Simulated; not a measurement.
# k-point convergence of GW for ZrS2 (2H monolayer)

Aim: the G0W0 gap of ZrS2 (2H monolayer) on a series of meshes, at fixed bands and cutoff.

Calculated with an electronic-structure code; G0W0 on PBEsol, plane waves, PAW; PAW set soft_1.

### Step 1. Starting point

The cell holds 3 atoms: 1 Zr and 2 S. Cell: a = 3.525 Å, b = 3.525 Å, c = 29.500 Å, α = 90.0°, β = 90.0°, γ = 120.0°. Vacuum lies along c.

The structure was relaxed with PBEsol. The runs that relaxed it are not among those shown. The Coulomb interaction is cut off across the vacuum.

### Step 2. The 3×3×1 mesh

Now the one-shot GW correction: screening in the RPA, then the self-energy of the levels asked for. This step takes PAW set soft_1 files.

Input file input.yaml:

```yaml
crystal:
  lattice:
    - [3.5252198876, 0.0, 0.0]
    - [-1.7626099438, 3.0529299766, 0.0]
    - [0.0, 0.0, 29.5]
  atoms:
    - { symbol: Zr, position: [0.3333333333, 0.6666666667, 0.5] }
    - { symbol: S, position: [0.6666666667, 0.3333333333, 0.5531178447] }
    - { symbol: S, position: [0.6666666667, 0.3333333333, 0.4468821553] }
  periodic: [true, true, false]
kpoints:
  mp_grid: { grid: [3, 3, 1] }
hamiltonian:
  xc: pbesol
  pseudopotentials: { kind: paw, paw: { folder: soft_1 }, xc_functional: pbe }
scf:
  occupations: { method: fixed }
gw:
  n_empty_bands: 286
  ecut_chi: 54.0
  qp_bands: [v2, c2]
  qp_kpoints: band_edges
  screening: { model: contour_deformation }
```

Run with:

```console
$ dft run input.yaml --threads 4 --pin off --max-ram 17510MiB --backend cpu --events-out ev --progress --plain --runs-dir out
```

Numbers of over 12 decimals in the logs are rounded to 6 here.

Output:

```text
Engine: dft, aarch64-unknown-linux-gnu
Pseudopotentials: kind: paw
Pseudopotential: Zr, paw, valence charge 12, recommended cutoff 420 eV (normal), soft_1/Zr.paw
Pseudopotential: S, paw, valence charge 6, recommended cutoff 420 eV (normal), soft_1/S.paw
Functional definition: PBEsol
  exchange = pbesol_x
  correlation = pbesol_c
Crystal: 3 atoms, lattice volume = 317.486 Å³
Basis set: ecut = 420 eV, 6153 PW (Γ)
Bands: 16, of which v1, the nominal top of the filled ones, is band 12 counted from 1 (11 counted from 0)
Symmetry: 12 space group operations
Space group: P-6m2 (ITA 187), of the structure as read, at distance tolerance 6.8e-5 Å
k-points: 3 of 9 (time reversal used)
Non-local potential: Zr, projectors of the file, l = 0: 3, l = 1: 2, l = 2: 2, l = 3: 1
Non-local potential: S, projectors of the file, l = 0: 2, l = 1: 2, l = 2: 1
PAW form: soft (Blöchl's): semilocal exchange-correlation on the pseudo side does not see the compensation charge
PAW frozen core: Zr, regenerated for the run's functional, and the local potential with it (the file was generated under x = pbe(κ = 0.804, μ = 0.219515), c = pbe(β = 0.066725))
PAW frozen core: S, regenerated for the run's functional, and the local potential with it (the file was generated under x = pbe(κ = 0.804, μ = 0.219515), c = pbe(β = 0.066725))
PAW one-centre angular grid: Zr, 590 points (default); XC on 64 Gauss nodes
PAW one-centre angular grid: S, 110 points (default); XC on 64 Gauss nodes
Initial density: superposition of atomic densities (neutral atoms: chi_scale 0, normalization atom)
Initial wavefunctions: pseudopotential atomic-orbital guess
Functional: x = pbesol(κ = 0.804, μ = 0.123457), c = pbesol(β = 0.046)
SCF iter   1: F=—  HF=-5903.319750 eV  |F-HF|=—  |Δ(HF+E_count)|=         —  Δρ=2.23e-2  dr2=2.51e0  ethr=3.10e-3  ⟨swp⟩=8.0  Hψ=344  notcnv=0  defer=3
preconditioner: auto → none  [insulator: Δε(μ)=1.783 eV  Ē_g=8.431 eV  n_scr=16 (ndim 8)  ℏωp=8.3 eV  f_vac=0.753  ε∞_Penn≈2.0]
SCF iter   2: F=—  HF=-5902.709695 eV  |F-HF|=—  |Δ(HF+E_count)|=   6.10e-1  Δρ=1.30e-2  dr2=1.02e0  ethr=3.10e-3  ⟨swp⟩=4.3  Hψ=156  notcnv=0  defer=5
SCF iter   3: F=—  HF=-5902.641709 eV  |F-HF|=—  |Δ(HF+E_count)|=   6.80e-2  Δρ=7.77e-3  dr2=6.03e-1  ethr=3.10e-3  ⟨swp⟩=5.0  Hψ=126  notcnv=0  defer=6
SCF iter   4: F=—  HF=-5902.547950 eV  |F-HF|=—  |Δ(HF+E_count)|=   9.38e-2  Δρ=3.98e-3  dr2=1.12e-1  ethr=2.51e-3  ⟨swp⟩=1.3  Hψ=76  notcnv=0  defer=4
SCF iter   5: F=—  HF=-5902.539571 eV  |F-HF|=—  |Δ(HF+E_count)|=   8.38e-3  Δρ=1.07e-3  dr2=6.41e-3  ethr=4.66e-4  ⟨swp⟩=3.7  Hψ=87  notcnv=0  defer=5
SCF iter   6: F=—  HF=-5902.538321 eV  |F-HF|=—  |Δ(HF+E_count)|=   1.25e-3  Δρ=3.71e-4  dr2=8.32e-4  ethr=2.67e-5  ⟨swp⟩=3.3  Hψ=111  notcnv=0  defer=6
SCF iter   7: F=—  HF=-5902.538171 eV  |F-HF|=—  |Δ(HF+E_count)|=   1.50e-4  Δρ=1.48e-4  dr2=2.47e-4  ethr=3.47e-6  ⟨swp⟩=2.7  Hψ=80  notcnv=0  defer=6
SCF iter   8: F=—  HF=-5902.538142 eV  |F-HF|=—  |Δ(HF+E_count)|=   2.89e-5  Δρ=3.82e-5  dr2=9.95e-6  ethr=1.03e-6  ⟨swp⟩=2.7  Hψ=77  notcnv=0  defer=6
SCF iter   9: F=—  HF=-5902.538144 eV  |F-HF|=—  |Δ(HF+E_count)|=   2.49e-6  Δρ=1.43e-5  dr2=6.86e-7  ethr=4.15e-8  ⟨swp⟩=4.0  Hψ=105  notcnv=0  defer=5
SCF iter  10: F=—  HF=-5902.538144 eV  |F-HF|=—  |Δ(HF+E_count)|=   6.11e-8  Δρ=8.11e-6  dr2=9.01e-7  ethr=2.86e-9  ⟨swp⟩=3.3  Hψ=101  notcnv=0  defer=5
SCF iter  11: F=-5902.538144 eV  HF=-5902.538144 eV  |F-HF|=3.17e-8  |Δ(HF+E_count)|=   1.39e-7  Δρ=1.68e-6  dr2=3.68e-8  ethr=4.17e-10  ⟨swp⟩=9.3  Hψ=318  notcnv=0
SCF 1 converged in 11 iterations: F = -5902.538144 eV  dr2 = 3.68e-8
[...]
NSCF: frozen V_eff on 3 k-points
G₀W₀ screening: q 1/3
[... further progress lines ...]
NSCF: frozen V_eff on 1 k-points
SCF converged after 11 iterations
Free energy (F): -5902.538144 eV
Harris-Foulkes:  -5902.538144 eV  (|F-HF|=3.17e-8)
Internal energy: -5902.538144 eV  (E = F + TS)
E sigma→0 (E₀):  -5902.538144 eV
Fermi energy:    -7.128430 eV
--- Per-component energies (eV) ---
  E_band       = -486.604436
  E_kinetic    = 527.939264
  E_local      = -29783.621605  (includes V_loc(G=0)·N_el)
  E_nonlocal   = 144.491810
  E_hartree    = 14543.544146
  E_xc         = -330.157066
  E_vxc        = -348.052788  (∫ρ·V_xc dr)
  E_paw        = -4094.117350  (= ΣΔE_a)
  E_vpaw       = -114.465508  (= ΣTr[D̂ρ^β])
  E_aug_tail   = -0.000024  (compensation charges beyond the density's cutoff)
  E_ewald      = 13089.093061
  E_core_change = 0.289620  (= ΣΔE_core)
  E_smearing   = -0.000000  (= −TS)
  E_closure    = -0.000000  (closes the sum)
  Σ components = -5902.538144   (vs F -5902.538144, Δ=0.00e0)
--- Band table (eV) ---
  k-point 0: bands = [... 8 lower, -8.3765, -7.3906, -7.3906, -7.1813, -4.4291, -2.9546, -2.9546, -2.8286]
  k-point 1: bands = [... 8 lower, -9.3300, -8.4460, -7.6176, -7.1284, -5.8856, -2.8827, -2.5411, -2.2175]
  k-point 2: bands = [... 8 lower, -9.4109, -9.1897, -8.3103, -7.4331, -5.2174, -3.6741, -1.6104, -1.4840]
--- G₀W₀: contour deformation, 7 samples at zero and on the imaginary axis and 1 off it, 9 q-points, 286 empty bands' worth ---
  eigenvalues of the whole cell's RPA ε∞ on this k-mesh (on a slab, of 1 + 4πα/V) = 1.1661, 2.9758, 2.9758; static W/v taken at q = 0 is 0.514751
  gw.qp_kpoints: band_edges: 3 of 3 stored k-points solved, in 1 pass; an edge of the gap read off the rows below is read off those points alone
  `?` marks the rows in doubt; gw_qp.tsv's column doubts and the gw_qp event give each row's grounds
    ik  band        ε_KS         Σx   Σc(E_QP)       V_xc       Z   E_QP_lin       E_QP  E_QP is
     0    11     -7.3906   -18.3763     2.1107   -16.1050  0.6966    -7.5524    -7.5512  root
     0    12     -7.1813   -16.8014     2.3549   -14.0984  0.6989    -7.5357    -7.5292  root
     0    13     -4.4291    -9.7521    -4.6777   -15.2061  0.6947    -3.6081    -3.6528  root
     0    14     -2.9546   -11.3861    -4.2286   -16.5902  0.7137    -1.9063    -1.9791  root
     1    11     -7.6176   -18.2646     2.3415   -15.6373  0.6925    -7.9082    -7.9034  root
     1    12     -7.1284   -17.6205     2.3558   -14.9651  0.6946    -7.4327    -7.4280  root
     1    13     -5.8856    -9.2308    -4.2327   -14.2218  0.7153    -5.0911    -5.1274  root
     1    14     -2.8827   -11.0436    -5.2609   -17.3281  0.7317    -1.7184    -1.8590  root ?
     2    11     -8.3103   -17.6967     2.7655   -14.5535  0.6692    -8.7052    -8.6880  root
     2    12     -7.4331   -18.1918     2.4878   -15.4302  0.6855    -7.7109    -7.7068  root
     2    13     -5.2174   -10.0514    -4.4853   -15.3957  0.7084    -4.3060    -4.3585  root
     2    14     -3.6741    -9.8341    -5.5399   -16.3695  0.7149    -2.6236    -2.6786  root
```

It took 28 s on 4 threads of Arm Neoverse V1, shared host; peak memory 1.8 GiB.

In the SCF lines HF is the Harris–Foulkes energy and dr2 the Hartree energy of the density residual, in eV; the loop may stop once dr2 is under the threshold and the program's other checks hold. Hψ counts applications of the Hamiltonian.

Numbers from this step:

```yaml
bands_summed: 298
plane_waves_in_the_screening_matrix: 275
q_points_in_the_mesh: 9
g0w0_gap_on_the_mesh: 2.301 eV
k_of_the_valence_top: 0, 0.3333, 0
k_of_the_conduction_bottom: 0, 0.3333, 0
starting_gap_on_the_mesh: 1.243 eV
z_at_the_valence_top: 0.6946
z_at_the_conduction_bottom: 0.7153
least_direct_g0w0_gap_on_the_computed_points: 2.301 eV
```

The gap on the mesh goes from 1.24 eV to 2.30 eV, a correction of +1.06 eV. Between the two edge states, bare exchange in place of the xc potential would open the gap by 7.65 eV, and correlation takes back 6.59 eV.

### Step 3. The 6×6×1 mesh

Only the mesh changes. It samples the long-range screening, which converges on its own terms.

input.yaml: that of step 2 with these lines changed.

```diff
@@ -11,3 +11,3 @@
 kpoints:
-  mp_grid: { grid: [3, 3, 1] }
+  mp_grid: { grid: [6, 6, 1] }
 hamiltonian:
```

Output:

```text
[...]
Crystal: 3 atoms, lattice volume = 317.486 Å³
Basis set: ecut = 420 eV, 6153 PW (Γ)
Bands: 16, of which v1, the nominal top of the filled ones, is band 12 counted from 1 (11 counted from 0)
[... 1 set-up line as in the run before ...]
[...]
k-points: 7 of 36 (time reversal used)
[...]
SCF iter   1: F=—  HF=-5903.358536 eV  |F-HF|=—  |Δ(HF+E_count)|=         —  Δρ=2.21e-2  dr2=2.48e0  ethr=3.10e-3  ⟨swp⟩=7.9  Hψ=806  notcnv=0  defer=7
[...]
SCF iter  10: F=-5902.588251 eV  HF=-5902.588251 eV  |F-HF|=3.15e-8  |Δ(HF+E_count)|=   1.36e-7  Δρ=4.60e-6  dr2=5.03e-8  ethr=4.17e-10  ⟨swp⟩=12.6  Hψ=830  notcnv=0
SCF 1 converged in 10 iterations: F = -5902.588251 eV  dr2 = 5.03e-8
[...]
NSCF: frozen V_eff on 7 k-points
G₀W₀ screening: q 1/7
[... further progress lines ...]
SCF converged after 10 iterations
Free energy (F): -5902.588251 eV
[...]
1    11     -7.8373   -18.1802     2.0745   -15.8398  0.6985    -8.1070    -8.1031  root
     1    12     -6.9198   -17.5071     2.2266   -14.8298  0.7094    -7.3805    -7.3706  root
     1    13     -5.0505   -10.0283    -4.3987   -15.3176  0.7082    -4.0905    -4.1599  root
     1    14     -2.9917   -11.0185    -4.6312   -16.6805  0.7360    -1.8561    -1.9608  root ?
     2    11     -7.6412   -18.0727     2.0920   -15.6406  0.7008    -7.9873    -7.9813  root
[...]
2    14     -2.9256   -11.0697    -5.1758   -17.3399  0.7176    -1.7205    -1.8311  root ?
[...]
3    14     -2.6535   -11.4719    -5.6776   -18.2831  0.7119    -1.3685    -1.5199  root ?
[...]
5    14     -2.9177   -10.5892    -5.5398   -17.1928  0.7275    -1.7270    -1.8539  root ?
     6    11     -8.3230   -17.7580     2.7515   -14.5646  0.6689    -8.7783    -8.7649  root
     6    12     -7.4526   -18.2655     2.4569   -15.4354  0.6892    -7.8336    -7.8258  root
     6    13     -5.2564   -10.0752    -4.4427   -15.4336  0.7143    -4.2728    -4.3407  root
     6    14     -3.7120    -9.9085    -5.4000   -16.3912  0.7712    -2.5484    -2.6293  root
[key lines of the parts left out:]
Fermi energy:    -6.896906 eV
```

Wall time 1.7 min (4 threads); peak memory 2.4 GiB.

This step gave:

```
bands summed                                 : 298
plane waves in the screening matrix          : 275
q-points in the mesh                         : 36
G0W0 gap on the mesh                         : 2.208 eV
k of the valence top                         : 0.1667, 0.1667, 0
k of the conduction bottom                   : 0, -0.5, 0
starting gap on the mesh                     : 0.9821 eV
Z at the valence top                         : 0.7078
Z at the conduction bottom                   : 0.7290
least direct G0W0 gap on the computed points : 2.489 eV
```

Against the run with 3×3×1 mesh, 286 empty bands, screening to 54 eV, PAW set soft_1 files, the gap moves by −0.09 eV, while the start moved by −0.26 eV. A band edge is found at another k point on this mesh.

### Step 4. The 9×9×1 mesh

input.yaml: that of step 3 with these lines changed.

```diff
@@ -11,3 +11,3 @@
 kpoints:
-  mp_grid: { grid: [6, 6, 1] }
+  mp_grid: { grid: [9, 9, 1] }
 hamiltonian:
```

Output:

```text
[...]
Crystal: 3 atoms, lattice volume = 317.486 Å³
Basis set: ecut = 420 eV, 6153 PW (Γ)
Bands: 16, of which v1, the nominal top of the filled ones, is band 12 counted from 1 (11 counted from 0)
[... 1 set-up line as in the run before ...]
[...]
k-points: 12 of 81 (time reversal used)
[...]
10    14     -3.2264   -10.3685    -5.5341   -16.9952  0.7225    -2.0311    -2.1339  root ?
    11    11     -8.3237   -17.7587     2.7466   -14.5649  0.6718    -8.7877    -8.7709  root
    11    12     -7.4533   -18.2744     2.4530   -15.4356  0.6908    -7.8474    -7.8392  root
    11    13     -5.2574   -10.0746    -4.4364   -15.4341  0.7157    -4.2644    -4.3343  root
    11    14     -3.7127    -9.9129    -5.3820   -16.3914  0.8045    -2.5196    -2.6163  root
[key lines of the parts left out:]
SCF converged after 10 iterations
Free energy (F): -5902.588976 eV
Fermi energy:    -6.848132 eV
```

Elapsed: 5.6 min, on 4 threads; peak memory 2.3 GiB.

Numbers from this step:

```
bands summed                                 : 298
plane waves in the screening matrix          : 275
G0W0 gap on the mesh                         : 2.181 eV
k of the valence top                         : 0.1111, 0.1111, 0
k of the conduction bottom                   : 0, 0.4444, 0
starting gap on the mesh                     : 0.9326 eV
least direct G0W0 gap on the computed points : 2.535 eV
```

Against the run with 6×6×1 mesh, 286 empty bands, screening to 54 eV, PAW set soft_1 files, the gap moves by −0.03 eV, while the start moved by −0.05 eV. A band edge is found at another k point on this mesh.

### Step 5. The meshes together

Times are wall times on 4 threads of Arm Neoverse V1, shared host, good to a factor of about two.

| mesh | points | irreducible | start (eV) | G0W0 (eV) | shift (eV) | mean of 1 + 4πα/V (set by the cell height) | time |
| --- | --- | --- | --- | --- | --- | --- | --- |
| 3×3×1 | 9 | 3 | 1.243 | 2.301 | +1.058 | 2.37 | 28 s |
| 6×6×1 | 36 | 7 | 0.982 | 2.208 | +1.226 | 2.23 | 1.7 min |
| 9×9×1 | 81 | 12 | 0.933 | 2.181 | +1.248 | 2.20 | 5.6 min |

### Step 6. Results

| Quantity | Value |
| --- | --- |
| 3×3×1 | 2.301 eV (shift +1.058) |
| 6×6×1 | 2.208 eV (shift +1.226) |
| 9×9×1 | 2.181 eV (shift +1.248) |
| settings | PBEsol start, 286 empty bands, 54 eV |

In words: The shift is +1.06 eV on 3×3×1 and +1.25 eV on 9×9×1. On 9×9×1 the edges lie at (0.111, 0.111, 0.000) and (0.000, 0.444, 0.000), on 6×6×1 at (0.167, 0.167, 0.000) and (0.000, 0.500, 0.000), so these two shifts belong to different pairs of states. The mean of 1 + 4πα/V (set by the cell height) ranges from 2.20 to 2.37 and ends at 2.20. The starting gap changes too, by 0.31 eV, since the meshes hold different points and converge the density differently. From 9 to 81 points the time grows 12-fold. Bands and cutoff are modest here, so the values stand off the basis limit. The mesh in the plane is coarse for a sheet; gap and any exciton binding can still move on denser ones. The many-body steps are scalar-relativistic: spin-orbit coupling is not in them.

[Paths, hosts, dates, memory and timing lines, banners, echoed tables and standing remarks are left out of the program output.]

[Logs are printed without paths, hosts, clocks, repeated set-up lines and the standing remarks that a program may print on its own settings, such as how far it seeks lower states.]

[Runs of the session that timed out or met a known fault of the program may be left out.]

[Cells called generated may have been cut or substituted from an entry of the Crystallography Open Database or the Materials Project.]

[Hosts, paths, dates, database ids (printed as entryN), source tags and the programs' standing remarks are cut or masked in the printed files.]
